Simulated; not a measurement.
```
! title: CuN3 (built on the sites of a database entry of Sb3Au): relaxing the cell for a phonon run
! method: DFT LDA, scalar-relativistic, plane waves, PAW
! program: unnamed code
! settings of one run: cutoff 420 eV, 16×16×16 k-mesh, Methfessel-Paxton occupations, smearing width 0.2 eV
! cost: 4 runs, 8.9 s in all on 8 threads of Intel Xeon Platinum 8259CL at 2.50GHz (Skylake/Cascade Lake), shared host (the runs of this entry)
! notes: The structure was built from a prototype and need not be the compound’s stable phase. The starting cell was built on a prototype and not taken from a measurement, so the phase need not exist.
! space group after relaxation (within 0.01 Å): Im-3m
! lattice constant a: 3.898 Å
! lattice constant b: 3.898 Å
! lattice constant c: 3.898 Å
! volume per atom: 7.40 Å³
CELL_PARAMETERS angstrom
-1.94902 1.94902 1.94902
1.94902 -1.94902 1.94902
1.94902 1.94902 -1.94902
ATOMIC_POSITIONS crystal
N 0.00000 0.50000 0.50000
N 0.50000 0.00000 0.50000
N 0.50000 0.50000 0.00000
Cu 0.00000 0.00000 0.00000
```

[Logs are printed without paths, hosts, clocks, repeated set-up lines and the standing remarks that a program may print on its own settings, such as how far it seeks lower states.]

[Hosts, paths, dates, database ids (printed as entryN), source tags and the programs' standing remarks are cut or masked in the printed files.]
